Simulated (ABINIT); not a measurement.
# Beyond one shot: PbO (P4/nmm)

Aim: iterate the self-energy on PbO (P4/nmm) and follow the gap from cycle to cycle.

Method: PBE and many-body steps on it, plane waves, in ABINIT 10.8.3.

The database entry behind the starting cell differs from later determinations by our own check (c about 1 % long), so it need not match the best structure at ambient conditions.

## 1. The structure

The structure is tetragonal, space group P4/nmm (No. 129). The conventional cell has a = 3.975 Å, b = 3.975 Å, c = 5.023 Å, α = 90.00°, β = 90.00°, γ = 90.00°. Pb has 4 O at 2.32 Å nearest. Nearest to O lie 4 Pb at 2.32 Å. Farther neighbours and most contacts between anions are not listed.

The cell and positions come from the Crystallography Open Database and are kept as given unless a step says otherwise. Spin-orbit coupling is left out unless a step names it.

## 2. Empty states on the mesh, 4×4×2 mesh, 126 bands

This step: ABINIT 10.8.3; DFT, PBE, plane waves, norm-conserving pseudopotentials.

The sums over transitions need many empty states on a uniform mesh; this step solves for them.

File run.abi:

```
acell 3*1.0 Angstrom
rprim 
  3.974800000000 0.000000000000 0.000000000000
  0.000000000000 3.974800000000 0.000000000000
  0.000000000000 0.000000000000 5.022700000000
ntypat 2
znucl 82 8
natom 4
typat 1 1 2 2
xred 
  0.000000000000 0.500000000000 0.238514000000
  0.500000000000 0.000000000000 0.761486000000
  0.000000000000 0.000000000000 0.000000000000
  0.500000000000 0.500000000000 0.000000000000
pp_dirpath "pseudos"
pseudos "Pb.upf, O.upf"
ecut 36
ngkpt 4 4 2
nshiftk 1
shiftk 0 0 0
kptopt 1
chksymbreak 0
iscf -2
irdden 1
istwfk *1
nband 126
nbdbuf 10
tolwfr 1e-09
nstep 60
prtvol 0
indata_prefix "in"
outdata_prefix "out"
tmpdata_prefix "tmp"
```

Launch:

```bash
> OMP_NUM_THREADS=1 mpirun -n 8 abinit run.abi > log
```

Numbers of over 12 decimals in the logs are rounded to 6 here.

The log of the run:

```text
.Version 10.8.3 of ABINIT. v10.8.2 released Aug 2026.

 Symmetries : space group P4/n m m (#129); Bravais tP (primitive tetrag.)
[... echo of the input left out ...]
== DATASET  1 ==================================================================
-   mpi_nproc: 8, omp_nthreads: 1 (-1 if OMP is not activated)
-    --> not optimal distribution: autoparal keyword recommended in input file <--

--- !DatasetInfo
iteration_state: {dtset: 1, }
dimensions: {natom: 4, nkpt: 12, mband: 126, nsppol: 1, nspinor: 1, nspden: 1, mpw: 5556, }
cutoff_energies: {ecut:  36.0, pawecutdg:  -1.0, }
[...]
2.16281    2.16281    2.16756    2.20963    2.22782    2.24476    2.26254    2.26254
   2.29720    2.29720    2.30046    2.32654    2.32654    2.39282    2.39282    2.40844
   2.40947    2.41826    2.45633    2.46850    2.46863    2.47813
 prteigrs : prtvol=0 or 1, do not print more k-points.

== END DATASET(S) ==============================================================
================================================================================

 -outvars: echo values of variables after computation  --------
            nband         126
             nkpt          12
          spgroup         129
 [... the other variables as echoed above ...]

 Calculation completed.
```

It took 43 s on 8 MPI ranks of Arm Neoverse V2, shared host; peak memory 0.68 GiB.

Numbers from this step:

- gap: 1.154 eV
- k of the valence top: 0, 0, 0
- k of the conduction bottom: 0.5, 0.5, 0
- least direct gap: 2.145 eV
- k points computed: 12
- lowest point of the top converged band, above the valence top: 58.8947 eV

On this mesh the gap is 1.154 eV.

The density comes from a self-consistent run that is not shown.

## 3. Screening, 4×4×2 mesh, 116 bands, screening to 130.6 eV

The RPA dielectric matrix is built and inverted for each q.

This step: RPA screening on PBE, plane waves, norm-conserving pseudopotentials.

Changes to run.abi since step 2:

```diff
@@ -22,10 +22,11 @@
 chksymbreak 0
-iscf -2
-irdden 1
 istwfk *1
-nband 126
-nbdbuf 10
-tolwfr 1e-09
-nstep 60
-prtvol 0
+occopt 1
+irdwfk 1
+optdriver 3
+nband 116
+ecuteps 4.8
+inclvkb 2
+awtr 1
+symchi 1
 indata_prefix "in"
```

The log of the run:

```text
.Version 10.8.3 of ABINIT. v10.8.2 released Aug 2026.

 Symmetries : space group P4/n m m (#129); Bravais tP (primitive tetrag.)
[... echo of the input left out ...]
== DATASET  1 ==================================================================
-   mpi_nproc: 8, omp_nthreads: 1 (-1 if OMP is not activated)

--- !DatasetInfo
iteration_state: {dtset: 1, }
dimensions: {natom: 4, nkpt: 12, mband: 116, nsppol: 1, nspinor: 1, nspden: 1, mpw: 5556, }
cutoff_energies: {ecut:  36.0, pawecutdg:  -1.0, }
electrons: {nelect:   4.00000000E+01, charge:   0.00000000E+00, occopt:   1.00000000E+00, tsmear:   1.00000000E-02, }

 SCREENING: Calculation of the susceptibility and dielectric matrices

 Based on a program developped by R.W. Godby, V. Olevano, G. Onida, and L. Reining.
 Incorporated in ABINIT by V. Olevano, G.-M. Rignanese, and M. Torrent.
.Using double precision arithmetic ; gwpc =  8

[... cell and pseudopotentials left out ...]
--------------------------------------------------------------------------------

 ==== K-mesh for the wavefunctions ====
 Number of points in the irreducible wedge :    12
[... list of points left out ...]
 Together with 16 symmetry operations and time-reversal symmetry
 yields    32 points in the full Brillouin Zone.

 ==== Q-mesh for the screening function ====
 Number of points in the irreducible wedge :    12
[... list of points left out ...]
 Together with 16 symmetry operations and time-reversal symmetry
 yields    32 points in the full Brillouin Zone.

 setmesh: FFT mesh size selected  =    30x   30x   36
          total number of points  =        32400

 vcoul_init : cutoff-mode = AUXILIARY_FUNCTION
 q-points for optical limit:   1
     1)      0.000010    0.000020    0.000030

- screening: taking advantage of time-reversal symmetry
- Maximum band index for partially occupied states nbvw = 20
- Remaining bands to be divided among processors   nbcw = 96
- Number of bands treated by each node ~12

 Number of electrons calculated from density =   40.0000; Expected =   40.0000
 average of density, n =  0.074696
 r_s =    1.4730
 omega_plasma =   26.3635 [eV]

 calculating chi0 at frequencies [eV] :
  1    0.000000E+00    0.000000E+00
  2    0.000000E+00    2.636352E+01

--------------------------------------------------------------------------------
  q-point number  1        q = ( 0.000000, 0.000000, 0.000000) [r.l.u.]
--------------------------------------------------------------------------------
[... chi0 elements left out ...]
 For q-point:  0.000010 0.000020 0.000030
  dielectric constant =   6.4760
  dielectric constant without local fields =   7.4172

  Average fulfillment of the sum rule on Im[epsilon] for q-point    1 :     75.36  [%]
[... wings left out ...]
  q-point number  2        q = ( 0.250000, 0.000000, 0.000000) [r.l.u.]
--------------------------------------------------------------------------------
[... chi0 elements left out ...]
  Average fulfillment of the sum rule on Im[epsilon] for q-point    2 :    100.18  [%]

 [... 10 further q-points ...]
```

Wall time 43 s (8 MPI ranks); peak memory 2.5 GiB; 5.7 min of CPU time.

This step gave:

* ε∞ with local fields, on this mesh, along the program's q direction: 6.476
* the same without local fields: 7.417
* plasma frequency: 26.36 eV
* plane waves in the screening matrix: 277

Local fields lower ε∞ by 13 %. On a Γ-centred mesh this coarse the value itself is usually too large, while a short band sum pulls it down.

## 4. G0W0

The self-energy is evaluated for the states that the input lists, and the levels follow from it, in one-shot runs by the linearised quasiparticle equation.

This step: G0W0 on PBE, plane waves, norm-conserving pseudopotentials.

Changes to run.abi since step 3:

```diff
@@ -25,8 +25,17 @@
 irdwfk 1
-optdriver 3
+optdriver 4
 nband 116
+gwcalctyp 0
+ecutsigx 36
+symsigma 1
+nkptgw 2
+kptgw 
+  0.0000000000 0.0000000000 0.0000000000
+  0.5000000000 0.5000000000 0.0000000000
+bdgw 
+  18 22
+  19 22
 ecuteps 4.8
-inclvkb 2
-awtr 1
-symchi 1
+irdscr 1
+ppmodel 1
 indata_prefix "in"
```

The log of the run:

```text
.Version 10.8.3 of ABINIT. v10.8.2 released Aug 2026.

 Symmetries : space group P4/n m m (#129); Bravais tP (primitive tetrag.)
[... echo of the input left out ...]
== DATASET  1 ==================================================================
-   mpi_nproc: 8, omp_nthreads: 1 (-1 if OMP is not activated)

--- !DatasetInfo
iteration_state: {dtset: 1, }
dimensions: {natom: 4, nkpt: 12, mband: 116, nsppol: 1, nspinor: 1, nspden: 1, mpw: 5556, }
cutoff_energies: {ecut:  36.0, pawecutdg:  -1.0, }
electrons: {nelect:   4.00000000E+01, charge:   0.00000000E+00, occopt:   1.00000000E+00, tsmear:   1.00000000E-02, }

 SIGMA: Calculation of the GW corrections

 Based on a program developped by R.W. Godby, V. Olevano, G. Onida, and L. Reining.
 Incorporated in ABINIT by V. Olevano, G.-M. Rignanese, and M. Torrent.
.Using double precision arithmetic ; gwpc =  8

[... cell and pseudopotentials left out ...]
--------------------------------------------------------------------------------

 ==== K-mesh for the wavefunctions ====
 Number of points in the irreducible wedge :    12
[... list of points left out ...]
 Together with 16 symmetry operations and time-reversal symmetry
 yields    32 points in the full Brillouin Zone.

 ==== Q-mesh for screening function ====
 Number of points in the irreducible wedge :    12
[... list of points left out ...]
 Together with 16 symmetry operations and time-reversal symmetry
 yields    32 points in the full Brillouin Zone.

 vcoul_init : cutoff-mode = AUXILIARY_FUNCTION
 q-points for optical limit:   1
     1)      0.000010    0.000020    0.000030
 setmesh: FFT mesh size selected  =    48x   48x   60
          total number of points  =       138240

 Number of electrons calculated from density =   40.0000; Expected =   40.0000
 average of density, n =  0.074696
 r_s =    1.4730
 omega_plasma =   26.3635 [eV]

 === KS Band Gaps ===
  >>>> For spin  1
   Minimum direct gap =   2.1454 [eV], located at k-point      :   0.5000  0.5000  0.0000
   Fundamental gap    =   1.1541 [eV], Top of valence bands at :   0.0000  0.0000  0.0000
                                       Bottom of conduction at :   0.5000  0.5000  0.0000
 SIGMA fundamental parameters:
 PLASMON POLE MODEL  1
 number of plane-waves for SigmaX                 5533
 number of plane-waves for SigmaC and W            277
 number of plane-waves for wavefunctions          5533
 number of bands                                   116
 number of independent spin polarizations            1
 number of spinorial components                      1
 number of k-points in IBZ                          12
 number of q-points in IBZ                          12
 number of symmetry operations                      16
 number of k-points in BZ                           32
 number of q-points in BZ                           32
 number of frequencies for dSigma/dE                 9
 frequency step for dSigma/dE [eV]                0.25
 number of omega for Sigma on real axis              0
 max omega for Sigma on real axis  [eV]           0.00
 zcut for avoiding poles [eV]                     0.10

 EPSILON^-1 parameters (SCR file):
 dimension of the eps^-1 matrix on file            277
 dimension of the eps^-1 matrix used               277
 number of plane-waves for wavefunctions          5533
 number of bands                                   116
 number of q-points in IBZ                          12
 number of frequencies                               2
 number of real frequencies                          1
 number of imag frequencies                          1

 matrix elements of self-energy operator (all in [eV])

 Perturbative Calculation

--- !SelfEnergy_ee
iteration_state: {dtset: 1, }
kpoint     : [   0.000,    0.000,    0.000, ]
spin       : 1
KS_gap     :    2.390
QP_gap     :    2.523
Delta_QP_KS:    0.133
data: !SigmaeeData |
     Band     E0 <VxcDFT>   SigX SigC(E0)      Z dSigC/dE  Sig(E)    E-E0       E
       18   2.152 -19.487 -24.320   5.035   0.754  -0.326 -19.334   0.153   2.305
       19   2.152 -19.487 -24.320   5.035   0.754  -0.326 -19.334   0.153   2.305
       20   3.759 -17.585 -20.161   2.607   0.785  -0.273 -17.561   0.024   3.783
       21   6.149 -11.801  -8.579  -3.032   0.828  -0.208 -11.643   0.157   6.306
       22   9.320 -10.680  -7.054  -3.427   0.827  -0.209 -10.515   0.165   9.485

--- !SelfEnergy_ee
iteration_state: {dtset: 1, }
kpoint     : [   0.500,    0.500,    0.000, ]
spin       : 1
KS_gap     :    2.145
QP_gap     :    1.846
Delta_QP_KS:   -0.299
data: !SigmaeeData |
     Band     E0 <VxcDFT>   SigX SigC(E0)      Z dSigC/dE  Sig(E)    E-E0       E
       19   2.767 -20.297 -24.830   4.983   0.754  -0.326 -19.957   0.339   3.107
       20   2.767 -20.297 -24.830   4.983   0.754  -0.326 -19.957   0.339   3.107
       21   4.913  -9.610  -6.789  -2.772   0.833  -0.200  -9.569   0.040   4.953
       22   4.913  -9.610  -6.789  -2.772   0.833  -0.200  -9.569   0.041   4.953

== END DATASET(S) ==============================================================
================================================================================

 -outvars: echo values of variables after computation  --------
           etotal      0.0000000000E+00
            nband         116
             nkpt          12
          spgroup         129
 [... the other variables as echoed above ...]

 Calculation completed.
```

It took 8.1 s on 8 MPI ranks; peak memory 1.9 GiB.

Numbers from this step:

```
G0W0 gap on the points computed              : 1.170 eV
starting gap on the mesh                     : 1.154 eV
k of the valence top                         : 0, 0, 0
k of the conduction bottom                   : 0.5, 0.5, 0
Z at the valence top                         : 0.785
Z at the conduction bottom                   : 0.833
least direct G0W0 gap on the computed points : 1.846 eV
```

The gap on the mesh goes from 1.15 eV to 1.17 eV, a correction of +0.02 eV.

## 5. evGW0, cycle 1

This step: evGW0 on PBE, plane waves, norm-conserving pseudopotentials.

Changes to run.abi since step 4:

```diff
@@ -27,12 +27,32 @@
 nband 116
-gwcalctyp 0
+gwcalctyp 10
 ecutsigx 36
 symsigma 1
-nkptgw 2
+nkptgw 12
 kptgw 
   0.0000000000 0.0000000000 0.0000000000
+  0.2500000000 0.0000000000 0.0000000000
+  0.5000000000 0.0000000000 0.0000000000
+  0.2500000000 0.2500000000 0.0000000000
+  0.5000000000 0.2500000000 0.0000000000
   0.5000000000 0.5000000000 0.0000000000
+  0.0000000000 0.0000000000 0.5000000000
+  0.2500000000 0.0000000000 0.5000000000
+  0.5000000000 0.0000000000 0.5000000000
+  0.2500000000 0.2500000000 0.5000000000
+  0.5000000000 0.2500000000 0.5000000000
+  0.5000000000 0.5000000000 0.5000000000
 bdgw 
-  18 22
-  19 22
+  13 24
+  13 24
+  13 24
+  13 24
+  13 24
+  13 24
+  13 24
+  13 24
+  13 24
+  13 24
+  13 24
+  13 24
 ecuteps 4.8
```

The log of the run:

```text
.Version 10.8.3 of ABINIT. v10.8.2 released Aug 2026.

 Symmetries : space group P4/n m m (#129); Bravais tP (primitive tetrag.)
[... echo of the input left out ...]
== DATASET  1 ==================================================================
-   mpi_nproc: 8, omp_nthreads: 1 (-1 if OMP is not activated)

--- !DatasetInfo
iteration_state: {dtset: 1, }
dimensions: {natom: 4, nkpt: 12, mband: 116, nsppol: 1, nspinor: 1, nspden: 1, mpw: 5556, }
cutoff_energies: {ecut:  36.0, pawecutdg:  -1.0, }
electrons: {nelect:   4.00000000E+01, charge:   0.00000000E+00, occopt:   1.00000000E+00, tsmear:   1.00000000E-02, }

 SIGMA: Calculation of the GW corrections

 Based on a program developped by R.W. Godby, V. Olevano, G. Onida, and L. Reining.
 Incorporated in ABINIT by V. Olevano, G.-M. Rignanese, and M. Torrent.
.Using double precision arithmetic ; gwpc =  8

[... cell and pseudopotentials left out ...]
--------------------------------------------------------------------------------

 ==== K-mesh for the wavefunctions ====
 Number of points in the irreducible wedge :    12
[... list of points left out ...]
 Together with 16 symmetry operations and time-reversal symmetry
 yields    32 points in the full Brillouin Zone.

 ==== Q-mesh for screening function ====
 Number of points in the irreducible wedge :    12
[... list of points left out ...]
 Together with 16 symmetry operations and time-reversal symmetry
 yields    32 points in the full Brillouin Zone.

 vcoul_init : cutoff-mode = AUXILIARY_FUNCTION
 q-points for optical limit:   1
     1)      0.000010    0.000020    0.000030
 setmesh: FFT mesh size selected  =    48x   48x   60
          total number of points  =       138240

 Number of electrons calculated from density =   40.0000; Expected =   40.0000
[...]
spin       : 1
KS_gap     :    4.893
QP_gap     :    5.866
Delta_QP_KS:    0.973
data: !SigmaeeData |
     Band     E_DFT   <VxcDFT>   E(N-1)  <Hhartree>   SigX  SigC[E(N-1)]    Z     dSigC/dE  Sig[E(N)]  DeltaE  E(N)_pert E(N)_diago
[...]
--- !SelfEnergy_ee
iteration_state: {dtset: 1, }
kpoint     : [   0.500,    0.500,    0.500, ]
spin       : 1
KS_gap     :    4.395
QP_gap     :    4.718
Delta_QP_KS:    0.323
data: !SigmaeeData |
     Band     E_DFT   <VxcDFT>   E(N-1)  <Hhartree>   SigX  SigC[E(N-1)]    Z     dSigC/dE  Sig[E(N)]  DeltaE  E(N)_pert E(N)_diago
[...]
23     8.506   -11.434     8.506    19.939    -7.780    -3.379     0.823    -0.215   -11.207     0.227     8.732     8.781
       24     8.506   -11.434     8.506    19.940    -7.780    -3.379     0.823    -0.215   -11.207     0.227     8.732     8.781

 New Fermi energy :        1.607981E-01 Ha ,    4.375538E+00 eV

 === QP Band Gaps ===
  >>>> For spin  1
   Minimum direct gap =   1.7437 [eV], located at k-point      :   0.5000  0.5000  0.0000
   Fundamental gap    =   1.1715 [eV], Top of valence bands at :   0.0000  0.0000  0.0000
                                       Bottom of conduction at :   0.5000  0.5000  0.0000

 writing QP data on file : out_QPS

 Convergence of QP corrections
 >>>>> For spin  1 <<<<<
.  kptgw no:  1; Maximum DeltaE = (   0.000   0.000) for band index:  2
.  kptgw no:  2; Maximum DeltaE = (  -1.213  -0.001) for band index:  2
.  kptgw no:  3; Maximum DeltaE = (  -1.053   0.003) for band index:  2
[...]
.  kptgw no: 11; Maximum DeltaE = (  -0.784   0.002) for band index:  2
.  kptgw no: 12; Maximum DeltaE = (  -0.823   0.007) for band index:  2

== END DATASET(S) ==============================================================
================================================================================

 -outvars: echo values of variables after computation  --------
           etotal      0.0000000000E+00
            nband         116
             nkpt          12
          spgroup         129
 [... the other variables as echoed above ...]

 Calculation completed.
```

Wall time 2.4 min (8 MPI ranks); peak memory 4.4 GiB; 19 min of CPU time.

This step gave:

```yaml
quasiparticle_gap_on_the_mesh: 1.171 eV
gap_of_the_density_functional_on_the_mesh: 1.154 eV
k_of_the_valence_top: 0, 0, 0
k_of_the_conduction_bottom: 0.5, 0.5, 0
z_at_the_valence_top: 0.785
z_at_the_conduction_bottom: 0.833
least_direct_quasiparticle_gap_on_the_computed_points: 1.743 eV
```

Against G0W0 in ABINIT (4×4×2 mesh, 116 bands, screening to 130.6 eV, Godby-Needs plasmon pole), the gap moves by +0.001 eV. This first cycle still uses the starting levels; it takes the full correction, at all points of the mesh, and its linearised value is 1.170 eV.

## 6. evGW0, cycle 2

The corrected levels of the last cycle go back in.

Changes to run.abi since step 5:

```diff
@@ -60,2 +60,3 @@
 ppmodel 1
+irdqps 1
 indata_prefix "in"
```

The log of the run:

```text
.Version 10.8.3 of ABINIT. v10.8.2 released Aug 2026.

 Symmetries : space group P4/n m m (#129); Bravais tP (primitive tetrag.)
[... echo of the input left out ...]
== DATASET  1 ==================================================================
-   mpi_nproc: 8, omp_nthreads: 1 (-1 if OMP is not activated)

--- !DatasetInfo
iteration_state: {dtset: 1, }
dimensions: {natom: 4, nkpt: 12, mband: 116, nsppol: 1, nspinor: 1, nspden: 1, mpw: 5556, }
cutoff_energies: {ecut:  36.0, pawecutdg:  -1.0, }
[...]
.  kptgw no:  3; Maximum DeltaE = (   0.139  -0.005) for band index:  2
[...]
.  kptgw no: 11; Maximum DeltaE = (   0.118   0.001) for band index:  2
.  kptgw no: 12; Maximum DeltaE = (   0.050   0.000) for band index:  6

== END DATASET(S) ==============================================================
================================================================================

 -outvars: echo values of variables after computation  --------
           etotal      0.0000000000E+00
            nband         116
             nkpt          12
          spgroup         129
 [... the other variables as echoed above ...]

 Calculation completed.
```

It took 2.4 min on 8 MPI ranks; peak memory 4.4 GiB.

This step gave:

| Property | Result |
| --- | --- |
| quasiparticle gap on the mesh | 1.206 eV |
| gap of the density functional on the mesh | 1.154 eV |
| k of the valence top | 0, 0, 0 |
| k of the conduction bottom | 0.5, 0.5, 0 |
| least direct quasiparticle gap on the computed points | 1.876 eV |

Against the cycle before, the gap moves by +0.035 eV.

[end of part 1 of 3]

[Paths, hosts, dates, memory and timing lines, banners, echoed tables and standing remarks are left out of the program output.]

[Logs are printed without paths, hosts, clocks, repeated set-up lines and the standing remarks that a program may print on its own settings, such as how far it seeks lower states.]

[Runs of the session that timed out or met a known fault of the program may be left out.]

[Hosts, paths, dates, database ids (printed as entryN), source tags and the programs' standing remarks are cut or masked in the printed files.]

[G0W0 gaps are taken among the corrected bands and points alone; a level outside them can change the order at an edge.]

[Where the unnamed code stands beside ABINIT at settings called matched, ABINIT's density can come from a denser mesh and the files from another edition; pairs whose starting gaps differed by over 0.03 eV were left out, so agreement reads better than it is.]
